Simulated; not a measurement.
## Dielectric response of MgSe (001) films

Wanted: ε of rocksalt MgSe (001) by finite fields on slabs, and the band edges against the vacuum where run.

Method: plane-wave DFT, PBE, built-in PAW, in the first sound run; inputs show where later runs differ.

### 1. The starting structure

The cell holds 6 atoms: 3 Mg and 3 Se. Cell: a = 3.861 Å, b = 3.861 Å, c = 23.460 Å, α = 90.0°, β = 90.0°, γ = 90.0°. It derives from MgSe (rocksalt MgSe). Vacuum lies along c.

Structure file:

```cif
data_structure
_symmetry_space_group_name_H-M 'P 1'
_symmetry_Int_Tables_number 1
_cell_length_a 3.8608
_cell_length_b 3.8608
_cell_length_c 23.4600
_cell_angle_alpha 90.000
_cell_angle_beta 90.000
_cell_angle_gamma 90.000
_cell_volume 349.69
loop_
_atom_site_label
_atom_site_type_symbol
_atom_site_fract_x
_atom_site_fract_y
_atom_site_fract_z
_atom_site_occupancy
Mg1 Mg 0.50000 0.50000 0.38363 1
Se2 Se 0.00000 0.00000 0.38363 1
Mg3 Mg 0.00000 0.00000 0.50000 1
Se4 Se 0.50000 0.50000 0.50000 1
Mg5 Mg 0.50000 0.50000 0.61637 1
Se6 Se 0.00000 0.00000 0.61637 1
```

### 2. Relaxation, 6 atoms, units 3

The structure is relaxed first, because levels and dipoles at a surface follow the positions of the outer atoms.

Input file input.yaml:

```yaml
crystal:
  lattice:
    - [3.86080303, 0.0, 0.0]
    - [0.0, 3.86080303, 0.0]
    - [0.0, 0.0, 23.46]
  atoms:
    - { symbol: Mg, position: [0.5, 0.5, 0.3836317136] }
    - { symbol: Se, position: [0.0, 0.0, 0.3836317136] }
    - { symbol: Mg, position: [0.0, 0.0, 0.5] }
    - { symbol: Se, position: [0.5, 0.5, 0.5] }
    - { symbol: Mg, position: [0.5, 0.5, 0.6163682864] }
    - { symbol: Se, position: [0.0, 0.0, 0.6163682864] }
kpoints:
  mp_grid: { grid: [8, 8, 1] }
hamiltonian:
  xc: pbe
scf:
  occupations: { method: fixed }
  convergence: { dr2_threshold: 1.0e-09 }
efield:
  axis: 3
  dipole_correction: true
  ramp_position: 0.97
  ramp_width: 0.06
relax:
  f_tol: 0.003
  max_steps: 100
output:
  eigenvalues: true
  write_potential: true
  write_density: true
  volumetric_format: npy
```

Run with:

```bash
dft run input.yaml --threads 4 --pin off --max-ram 8192MiB --backend cpu --events-out ev --progress --plain --runs-dir out
```

Numbers of over 12 decimals in the logs are rounded to 6 here.

Log:

```text
Engine: dft, aarch64-unknown-linux-gnu
Pseudopotentials: kind: paw
Pseudopotential: Mg, paw, valence charge 10, recommended cutoff 420 eV (normal), Mg.paw
Pseudopotential: Se, paw, valence charge 16, recommended cutoff 420 eV (normal), Se.paw
Functional definition: PBE
  parameter kappa = 0.804
  parameter beta = 0.066725
  exchange = pbe_x(kappa = kappa, mu = beta*pi^2/3)
  correlation = pbe_c(beta = beta)
Crystal: 6 atoms, lattice volume = 349.690 Å³
Basis set: ecut = 420 eV, 6895 PW (Γ), exchange–correlation on 54×54×320 points (8 copies of the dense FFT grid, shifted against one another)
Bands: 47, of which v1, the nominal top of the filled ones, is band 39 counted from 1 (38 counted from 0)
Symmetry: 8 space group operations
k-points: 15 of 64
Non-local potential: Mg, projectors of the file, l = 0: 3, l = 1: 2, l = 2: 1
Non-local potential: Se, projectors of the file, l = 0: 2, l = 1: 2, l = 2: 3, l = 3: 1
PAW form: soft (Blöchl's): semilocal exchange-correlation on the pseudo side does not see the compensation charge
PAW one-centre angular grid: Mg, 110 points (default); XC on 64 Gauss nodes
PAW one-centre angular grid: Se, 590 points (default); XC on 64 Gauss nodes
Initial density: superposition of atomic densities (neutral atoms: chi_scale 0, normalization atom), corrected by the library's trained network
Initial wavefunctions: pseudopotential atomic-orbital guess
Functional: x = pbe(κ = 0.804, μ = 0.219515), c = pbe(β = 0.066725)
SCF iter   1: F=—  HF=-22185.373115 eV  |F-HF|=—  |Δ(HF+E_count)|=         —  Δρ=8.76e-4  dr2=7.73e-3  ethr=1.77e-3  p=0.000 e·Å  D=6.08e-14 V/Å  ΔV_dip=-0.00 eV  dr2_dipole=3.31e-10  V_vac-E_F(+/−)=4.87/4.87 eV  ⟨swp⟩=5.4  Hψ=2462  notcnv=0  defer=86
efield: sawtooth ramp at fractional position 0.9700 (set: `efield.ramp_position`, or a place that a band, a saddle search or an elastic batch's reference lends), width 0.0600; the density the first Hamiltonian is built on has a dipole p = 0.000 e·Å; the dipole correction subtracts the counter field D = 6.08e-14 V/Å, which shifts the + side's vacuum level by -0.00 eV against the − side's; the planar-averaged density in the ramp window peaks in size at 1.2e-5 e/Å³
preconditioner: auto → Resta (q_TF=auto, 2.125 Å⁻¹)  ε∞=2.1  [insulator: Δε(μ)=1.656 eV  Ē_g=9.387 eV  n_scr=58 (ndim 8)  ℏωp=9.7 eV  f_vac=0.609  ε∞_Penn≈2.1  vacuum switching on, ρ_ref=6.4e-3 e/Å³]
SCF iter   2: F=—  HF=-22185.372451 eV  |F-HF|=—  |Δ(HF+E_count)|=   6.64e-4  Δρ=4.13e-4  dr2=6.40e-4  ethr=9.92e-6  p=-0.000 e·Å  D=-6.01e-6 V/Å  ΔV_dip=0.00 eV  dr2_dipole=1.46e-9  V_vac-E_F(+/−)=4.81/4.81 eV  ⟨swp⟩=3.2  Hψ=1070  notcnv=0  defer=90
density mixer auto → msr1: gapped (density of states about μ 0.09 of a free-electron gas's, 58 screened modes)
SCF iter   3: F=—  HF=-22185.372785 eV  |F-HF|=—  |Δ(HF+E_count)|=   3.33e-4  Δρ=1.85e-4  dr2=1.28e-4  ethr=8.20e-7  p=0.000 e·Å  D=5.11e-6 V/Å  ΔV_dip=-0.00 eV  dr2_dipole=1.48e-9  V_vac-E_F(+/−)=4.82/4.82 eV  ⟨swp⟩=2.1  Hψ=867  notcnv=0  defer=90
SCF iter   4: F=—  HF=-22185.372953 eV  |F-HF|=—  |Δ(HF+E_count)|=   1.68e-4  Δρ=3.98e-5  dr2=7.86e-6  ethr=1.64e-7  p=-0.000 e·Å  D=-1.23e-5 V/Å  ΔV_dip=0.00 eV  dr2_dipole=6.06e-9  V_vac-E_F(+/−)=4.82/4.82 eV  ⟨swp⟩=2.1  Hψ=875  notcnv=0  defer=90
SCF iter   5: F=—  HF=-22185.372954 eV  |F-HF|=—  |Δ(HF+E_count)|=   7.84e-7  Δρ=8.07e-6  dr2=3.45e-7  ethr=1.01e-8  p=0.000 e·Å  D=2.23e-5 V/Å  ΔV_dip=-0.00 eV  dr2_dipole=2.09e-8  V_vac-E_F(+/−)=4.83/4.83 eV  ⟨swp⟩=2.0  Hψ=1053  notcnv=0  defer=84
SCF iter   6: F=—  HF=-22185.372844 eV  |F-HF|=—  |Δ(HF+E_count)|=   1.09e-4  Δρ=2.84e-6  dr2=8.96e-8  ethr=4.42e-10  p=-0.000 e·Å  D=-2.36e-5 V/Å  ΔV_dip=0.00 eV  dr2_dipole=2.36e-8  V_vac-E_F(+/−)=4.83/4.83 eV  ⟨swp⟩=2.0  Hψ=1245  notcnv=0  defer=79
SCF iter   7: F=—  HF=-22185.372844 eV  |F-HF|=—  |Δ(HF+E_count)|=   8.62e-8  Δρ=1.33e-6  dr2=4.85e-8  ethr=1.15e-10  p=0.000 e·Å  D=2.12e-5 V/Å  ΔV_dip=-0.00 eV  dr2_dipole=1.93e-8  V_vac-E_F(+/−)=4.83/4.83 eV  ⟨swp⟩=2.0  Hψ=832  notcnv=0  defer=78
SCF iter   8: F=—  HF=-22185.372845 eV  |F-HF|=—  |Δ(HF+E_count)|=   1.17e-8  Δρ=5.40e-7  dr2=2.58e-9  ethr=6.22e-11  p=0.000 e·Å  D=3.57e-6 V/Å  ΔV_dip=-0.00 eV  dr2_dipole=5.43e-10  V_vac-E_F(+/−)=4.83/4.83 eV  ⟨swp⟩=2.0  Hψ=761  notcnv=0  defer=78
iter 9 did not close the SCF: its close was put off until two iterations running show no level that it waits for move by more than its bar (scf_convergence_deferred on its scf_iter line)
SCF iter   9: F=-22185.372845 eV  HF=-22185.372845 eV  |F-HF|=9.31e-10  |Δ(HF+E_count)|=   6.50e-9  Δρ=1.79e-7  dr2=2.05e-10  ethr=1.28e-12  p=0.000 e·Å  D=8.03e-7 V/Å  ΔV_dip=-0.00 eV  dr2_dipole=2.91e-11  V_vac-E_F(+/−)=4.83/4.83 eV  ⟨swp⟩=22.6  Hψ=5226  notcnv=0
iter 10 did not close the SCF: its close was put off until two iterations running show no level that it waits for move by more than its bar (scf_convergence_deferred on its scf_iter line)
SCF iter  10: F=-22185.372845 eV  HF=-22185.372845 eV  |F-HF|=2.91e-11  |Δ(HF+E_count)|=  9.53e-10  Δρ=4.00e-8  dr2=8.88e-12  ethr=1.00e-12  p=0.000 e·Å  D=6.72e-8 V/Å  ΔV_dip=-0.00 eV  dr2_dipole=2.24e-13  V_vac-E_F(+/−)=4.83/4.83 eV  ⟨swp⟩=6.5  Hψ=3406  notcnv=0
iter 11 did not close the SCF: its close was put off until two iterations running show no level that it waits for move by more than its bar (scf_convergence_deferred on its scf_iter line)
SCF iter  11: F=-22185.372845 eV  HF=-22185.372845 eV  |F-HF|=7.28e-11  |Δ(HF+E_count)|=  1.46e-11  Δρ=1.27e-8  dr2=1.07e-12  ethr=1.00e-12  p=0.000 e·Å  D=8.73e-9 V/Å  ΔV_dip=-0.00 eV  dr2_dipole=1.77e-15  V_vac-E_F(+/−)=4.83/4.83 eV  ⟨swp⟩=5.1  Hψ=2994  notcnv=0
SCF iter  12: F=-22185.372845 eV  HF=-22185.372845 eV  |F-HF|=1.82e-11  |Δ(HF+E_count)|=  2.18e-11  Δρ=4.55e-9  dr2=4.97e-14  ethr=1.00e-12  p=0.000 e·Å  D=1.24e-9 V/Å  ΔV_dip=-0.00 eV  dr2_dipole=3.30e-17  V_vac-E_F(+/−)=4.83/4.83 eV  ⟨swp⟩=4.3  Hψ=2730  notcnv=0
SCF 1 converged in 12 iterations: F = -22185.372845 eV  dr2 = 4.97e-14
  greatest PAW one-centre occupation: 1.000 electrons in one spin orbital (limit 2), on the Mg atom at site 2 (counted from 0), in its partial waves of l = 0
relax step   1: F+E_penalty+E_count = -22185.37284451 eV  Δ(F+E_penalty+E_count) = +0.000e0 eV  max|allowed force component| = 5.820e-1 eV/Å  Δτ_max = 0.0000 Å  (12 SCF iters, accepted)
Initial density: handed on by an earlier stage of this run
Initial wavefunctions: those handed on with the density
iter 1 solved again at ethr=5.85e-4 eV; its pass at ethr=3.10e-3 eV (dr2=4.56e-1 eV) is discarded
[...]
SCF iter   6: F=—  HF=-22185.488754 eV  |F-HF|=—  |Δ(HF+E_count)|=   1.11e-4  Δρ=6.79e-6  dr2=1.23e-7  ethr=5.54e-9  p=0.000 e·Å  D=7.44e-7 V/Å  ΔV_dip=-0.00 eV  dr2_dipole=1.21e-11  V_vac-E_F(+/−)=5.39/5.39 eV  ⟨swp⟩=2.0  Hψ=875  notcnv=0  defer=75  κ⁻¹=1.0e-6(r=5)
SCF iter   7: F=—  HF=-22185.488754 eV  |F-HF|=—  |Δ(HF+E_count)|=   1.76e-7  Δρ=2.06e-6  dr2=1.32e-8  ethr=1.58e-10  p=-0.000 e·Å  D=-9.33e-7 V/Å  ΔV_dip=0.00 eV  dr2_dipole=5.39e-11  V_vac-E_F(+/−)=5.39/5.39 eV  ⟨swp⟩=2.1  Hψ=1212  notcnv=0  defer=76  κ⁻¹=8.8e-8(r=6)
iter 8 did not close the SCF: its close was put off until two iterations running show no level that it waits for move by more than its bar (scf_convergence_deferred on its scf_iter line)
SCF iter   8: F=-22185.488754 eV  HF=-22185.488754 eV  |F-HF|=1.46e-9  |Δ(HF+E_count)|=   5.29e-9  Δρ=6.01e-7  dr2=9.21e-10  ethr=1.28e-12  p=0.000 e·Å  D=1.20e-6 V/Å  ΔV_dip=-0.00 eV  dr2_dipole=4.02e-11  V_vac-E_F(+/−)=5.39/5.39 eV  ⟨swp⟩=16.6  Hψ=4970  notcnv=0  κ⁻¹=2.8e-8(r=7)
iter 9 did not close the SCF: its close was put off until two iterations running show no level that it waits for move by more than its bar (scf_convergence_deferred on its scf_iter line)
SCF iter   9: F=-22185.488754 eV  HF=-22185.488754 eV  |F-HF|=3.24e-10  |Δ(HF+E_count)|=   1.31e-9  Δρ=2.70e-7  dr2=3.52e-10  ethr=1.18e-12  p=-0.000 e·Å  D=-3.11e-7 V/Å  ΔV_dip=0.00 eV  dr2_dipole=1.12e-11  V_vac-E_F(+/−)=5.39/5.39 eV  ⟨swp⟩=6.3  Hψ=4025  notcnv=0  κ⁻¹=4.7e-9(r=8)
SCF iter  10: F=-22185.488754 eV  HF=-22185.488754 eV  |F-HF|=1.42e-10  |Δ(HF+E_count)|=  3.38e-10  Δρ=1.11e-7  dr2=4.35e-11  ethr=1.00e-12  p=0.000 e·Å  D=3.78e-7 V/Å  ΔV_dip=-0.00 eV  dr2_dipole=1.14e-12  V_vac-E_F(+/−)=5.38/5.39 eV  ⟨swp⟩=5.9  Hψ=3575  notcnv=0
SCF 3 converged in 10 iterations: F = -22185.488754 eV  dr2 = 4.35e-11
relax step   3: F+E_penalty+E_count = -22185.48875427 eV  Δ(F+E_penalty+E_count) = -3.279e-2 eV  max|allowed force component| = 3.540e-2 eV/Å  Δτ_max = 0.0732 Å  (10 SCF iters, accepted)
[...]
relax step   4: F+E_penalty+E_count = -22185.48931291 eV  Δ(F+E_penalty+E_count) = -5.586e-4 eV  max|allowed force component| = 6.613e-3 eV/Å  Δτ_max = 0.0110 Å  (8 SCF iters, accepted)
SCF iter   1: F=—  HF=-22185.489471 eV  |F-HF|=—  |Δ(HF+E_count)|=         —  Δρ=6.76e-5  dr2=4.66e-5  ethr=1.03e-6  p=-0.000 e·Å  D=-4.39e-7 V/Å  ΔV_dip=0.00 eV  dr2_dipole=2.14e-11  V_vac-E_F(+/−)=5.40/5.40 eV  ⟨swp⟩=3.1  Hψ=1173  notcnv=0  defer=90
efield: sawtooth ramp at fractional position 0.9700 (set: `efield.ramp_position`, or a place that a band, a saddle search or an elastic batch's reference lends), width 0.0600; the density the first Hamiltonian is built on has a dipole p = -0.000 e·Å; the dipole correction subtracts the counter field D = -4.39e-7 V/Å, which shifts the + side's vacuum level by +0.00 eV against the − side's; the planar-averaged density in the ramp window peaks in size at 5.7e-6 e/Å³
preconditioner: auto → Resta (q_TF=auto, 2.125 Å⁻¹)  ε∞=2.1  [insulator: Δε(μ)=1.872 eV  Ē_g=9.471 eV  n_scr=58 (ndim 8)  ℏωp=9.7 eV  f_vac=0.606  ε∞_Penn≈2.1  vacuum switching on, ρ_ref=6.5e-3 e/Å³]
SCF iter   2: F=—  HF=-22185.489463 eV  |F-HF|=—  |Δ(HF+E_count)|=   8.60e-6  Δρ=2.89e-5  dr2=3.67e-6  ethr=5.98e-8  p=0.000 e·Å  D=7.29e-7 V/Å  ΔV_dip=-0.00 eV  dr2_dipole=7.07e-12  V_vac-E_F(+/−)=5.41/5.41 eV  ⟨swp⟩=2.0  Hψ=930  notcnv=0  defer=84  κ⁻¹=1.0e0(r=1)
density mixer auto → broyden: gapped, where msr1 would fit the directions that read negative (density of states about μ 0.07 of a free-electron gas's, 58 screened modes)
SCF iter   3: F=—  HF=-22185.489350 eV  |F-HF|=—  |Δ(HF+E_count)|=   1.13e-4  Δρ=1.76e-5  dr2=1.06e-6  ethr=4.70e-9  p=0.000 e·Å  D=1.18e-7 V/Å  ΔV_dip=-0.00 eV  dr2_dipole=1.72e-12  V_vac-E_F(+/−)=5.40/5.40 eV  ⟨swp⟩=2.0  Hψ=836  notcnv=0  defer=39  κ⁻¹=1.7e-2(r=2)
SCF iter   4: F=—  HF=-22185.489350 eV  |F-HF|=—  |Δ(HF+E_count)|=   6.07e-7  Δρ=3.67e-6  dr2=7.37e-8  ethr=1.36e-9  p=0.000 e·Å  D=6.35e-7 V/Å  ΔV_dip=-0.00 eV  dr2_dipole=3.93e-12  V_vac-E_F(+/−)=5.40/5.40 eV  ⟨swp⟩=2.0  Hψ=818  notcnv=0  defer=39  κ⁻¹=1.8e-3(r=3)
SCF iter   5: F=—  HF=-22185.489350 eV  |F-HF|=—  |Δ(HF+E_count)|=   7.64e-8  Δρ=1.29e-6  dr2=6.35e-9  ethr=9.45e-11  p=-0.000 e·Å  D=-6.82e-8 V/Å  ΔV_dip=0.00 eV  dr2_dipole=6.89e-12  V_vac-E_F(+/−)=5.40/5.40 eV  ⟨swp⟩=2.0  Hψ=843  notcnv=0  defer=39  κ⁻¹=9.3e-5(r=4)
SCF iter   6: F=-22185.489350 eV  HF=-22185.489350 eV  |F-HF|=5.20e-10  |Δ(HF+E_count)|=   1.21e-8  Δρ=3.77e-7  dr2=4.86e-10  ethr=1.28e-12  p=0.000 e·Å  D=9.55e-7 V/Å  ΔV_dip=-0.00 eV  dr2_dipole=1.56e-11  V_vac-E_F(+/−)=5.40/5.40 eV  ⟨swp⟩=14.1  Hψ=4373  notcnv=0
SCF 5 converged in 6 iterations: F = -22185.489350 eV  dr2 = 4.86e-10
relax step   5: F+E_penalty+E_count = -22185.48935023 eV  Δ(F+E_penalty+E_count) = -3.732e-5 eV  max|allowed force component| = 2.044e-4 eV/Å  Δτ_max = 0.0032 Å  (6 SCF iters, accepted)
SCF converged after 6 iterations
Stability not checked: this state was not tested for a lower state beside it, because the mixer in use, unlike msr1, does not test its closes by its own steps (another_mixer; see scf.mixing.algorithm and scf.lower_state_search)
Free energy (F): -22185.489350 eV
Harris-Foulkes:  -22185.489350 eV  (|F-HF|=5.20e-10)
Internal energy: -22185.489350 eV  (E = F + TS)
E sigma→0 (E₀):  -22185.489350 eV
Fermi energy:    -0.878070 eV
Dipole field:    D = -0.000003 V/Å  (p = -0.000006 e·Å, saw-weighted, corrected)
Work function:   Φ+ = 5.4035 eV   Φ− = 5.4034 eV
Levels:          The Fermi level and band energies are counted from a zero that moves with the ramp; work functions are not
--- Per-component energies (eV) ---
  E_band       = -2755.839299
  E_kinetic    = 586.489897
  E_local      = -74843.908208  (includes V_loc(G=0)·N_el)
  E_nonlocal   = -1503.846450
  E_hartree    = 36421.536952
  E_xc         = -401.936344
  E_vxc        = -409.863588  (∫ρ·V_xc dr)
  E_paw        = -6611.243903  (= ΣΔE_a)
  E_vpaw       = 572.218863  (= ΣTr[D̂ρ^β])
  E_aug_tail   = -0.001787  (compensation charges beyond the density's cutoff)
  E_efield     = 0.000000  (sawtooth field / dipole correction)
  E_vefield    = -0.000000  (∫n·V_field dr)
  E_ewald      = 24167.420492
  E_smearing   = -0.000000  (= −TS)
  E_closure    = 0.000000  (closes the sum)
  Σ components = -22185.489350   (vs F -22185.489350, Δ=0.00e0)
--- Forces (eV/Å), atoms counted from 1 ---
  atom   1  Mg    -0.00000000     0.00000000     0.00019147
  atom   2  Se     0.00000000     0.00000000    -0.00018961
  atom   3  Mg     0.00000000     0.00000000    -0.00000701
  atom   4  Se    -0.00000000     0.00000000     0.00001169
  atom   5  Mg     0.00000000     0.00000000    -0.00020406
  atom   6  Se     0.00000000     0.00000000     0.00019937
  max |Σ_I F_I| component: 1.84e-6 eV/Å
--- Band table (eV; the first three rows and the last of 15) ---
  k-point 0: bands = [... 35 lower, -1.3717, -1.3717, -0.9354, -0.9354, 1.3658, 2.0728, 2.4072, 3.6605, ... 4 higher]
  k-point 1: bands = [... 35 lower, -1.5708, -1.3132, -1.0970, -0.9138, 2.0159, 2.5089, 2.6470, 4.1750, ... 4 higher]
  k-point 2: bands = [... 35 lower, -1.6470, -1.1968, -1.1625, -0.8781, 2.8349, 2.8635, 3.2875, 4.3276, ... 4 higher]
  k-point 14: bands = [... 35 lower, -2.9140, -2.9140, -2.0173, -1.4646, 0.9957, 1.9189, 2.4231, 3.9644, ... 4 higher]
--- Relaxed structure (5 steps of the walk, 5 accepted, 0 SCFs on fresh bases) ---
  F+E_penalty+E_count = -22185.48935023 eV   max|allowed force component| = 2.044e-4 eV/Å
  atoms:
    - { symbol: Mg, position: [0.5, 0.5, 0.387593] }
    - { symbol: Se, position: [0, 0.0, 0.378634] }
    - { symbol: Mg, position: [0, 0.0, 0.500000] }
    - { symbol: Se, position: [0.5, 0.5, 0.500000] }
    - { symbol: Mg, position: [0.5, 0.5, 0.612407] }
    - { symbol: Se, position: [0, 0.0, 0.621366] }
```

The job ended after 43 s (4 threads of Arm Neoverse V1, shared host; peak memory 0.79 GiB; 2.8 min of CPU time).

The steps of the relaxation:

| step | energy less that of the first step (eV) | largest force component (eV/Å) |
| --- | --- | --- |
| 1 | 0.0000 | 0.5820 |
| 2 | -0.0831 | 0.3408 |
| 3 | -0.1159 | 0.0354 |
| 4 | -0.1165 | 0.0066 |
| 5 | -0.1165 | 0.0002 |

Forces are held to the 8 operations that the run works with; a distortion that breaks them can't arise in this run.

The atoms that moved most (Å):

| atom | dx | dy | dz | length |
| --- | --- | --- | --- | --- |
| Se2 | 0.000 | 0.000 | -0.117 | 0.117 |
| Se6 | 0.000 | 0.000 | 0.117 | 0.117 |
| Mg1 | 0.000 | 0.000 | 0.093 | 0.093 |
| Mg5 | 0.000 | 0.000 | -0.093 | 0.093 |

The relaxed structure:

```xyz
6
Lattice="3.8608 0.0000 0.0000 0.0000 3.8608 0.0000 0.0000 0.0000 23.4600" Properties=species:S:1:pos:R:3
Mg    1.9304    1.9304    9.0929
Se    0.0000    0.0000    8.8828
Mg    0.0000    0.0000   11.7300
Se    1.9304    1.9304   11.7300
Mg    1.9304    1.9304   14.3671
Se    0.0000    0.0000   14.5772
```

Numbers from this step:

| Quantity | Value |
| --- | --- |
| gap on the k-mesh | 1.874 eV |
| dipole along the normal | -5.93e-6 e·Å |
| ionisation energy, upper face | 5.403 eV |
| electron affinity, upper face | 3.530 eV |

Running mean over 2.73 Å of the planar mean; the ramp of the sawtooth is left out. Table of electron's electrostatic potential energy less the highest filled level by z:

| z (Å) | electron's electrostatic potential energy less the highest filled level (eV) |
| --- | --- |
| 3 | 5.40 |
| 4 | 5.40 |
| 5 | 5.40 |
| 6 | 5.31 |
| 7 | 4.07 |
| 8 | -0.484 |
| 9 | -2.47 |
| 10 | -2.57 |
| 11 | -2.63 |
| 12 | -2.68 |
| 13 | -2.69 |
| 14 | -2.51 |
| 15 | -1.96 |
| 16 | 2.28 |
| 17 | 5.08 |
| 18 | 5.38 |
| 19 | 5.40 |
| 20 | 5.40 |

The relaxation took 5 steps and lowered the energy by 0.12 eV; the largest force on the free atoms ends at 2.0e-4 eV/Å.

The gap is 1.87 eV, with the valence edge 5.40 eV and the conduction edge 3.53 eV under the upper vacuum level.

(Part 1 of 5 ends here.)

[Logs are printed without paths, hosts, clocks, repeated set-up lines and the standing remarks that a program may print on its own settings, such as how far it seeks lower states.]

[Hosts, paths, dates, database ids (printed as entryN), source tags and the programs' standing remarks are cut or masked in the printed files.]

[Maps of the electrostatic potential energy from the program leave out the sawtooth potential of an applied field or a dipole correction, so their vacuum need not be flat; planar profiles and work functions include it.]
